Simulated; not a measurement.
Records of electronic-structure calculations.

```json
{"subject": "SrTlGeH (built on the sites of a database entry of SrGaGeH): relaxing the cell for a phonon run", "lattice_ang": [[4.4699, -0.0, -0.0], [-2.235, 3.8711, -0.0], [-0.0, -0.0, 5.051]], "atoms": [["Sr", 0.3333, 0.6667, 0.0003], ["Tl", 1.0, 1.0, 0.5491], ["Ge", 0.6667, 0.3333, 0.3971], ["H", 0.0, 0.0, 0.9521]], "method": "DFT PBEsol, scalar-relativistic, plane waves, norm-conserving pseudopotentials", "program": "unnamed code", "settings_of_one_run": "cutoff 1061.24 eV, 10×10×6 k-mesh, Gaussian occupations, smearing width 0.01 eV", "cost": "4 runs, 68 s in all on 8 threads of Arm Neoverse V2, shared host (the runs of this entry)", "notes": "The structure was built from a prototype and need not be the compound’s stable phase. Spin-orbit coupling is left out, which can matter for the heavy elements here. The starting cell was built on a prototype and not taken from a measurement, so the phase need not exist.", "results": {"space_group_after_relaxation_within_0p01_a": "P3m1", "lattice_constant_a": "4.470 Å", "lattice_constant_b": "4.470 Å", "lattice_constant_c": "5.051 Å", "volume_per_atom": "21.9 Å³", "gap_on_the_k_mesh": "0.278 eV"}}
```

[Logs are printed without paths, hosts, clocks, repeated set-up lines and the standing remarks that a program may print on its own settings, such as how far it seeks lower states.]

[Hosts, paths, dates, database ids (printed as entryN), source tags and the programs' standing remarks are cut or masked in the printed files.]
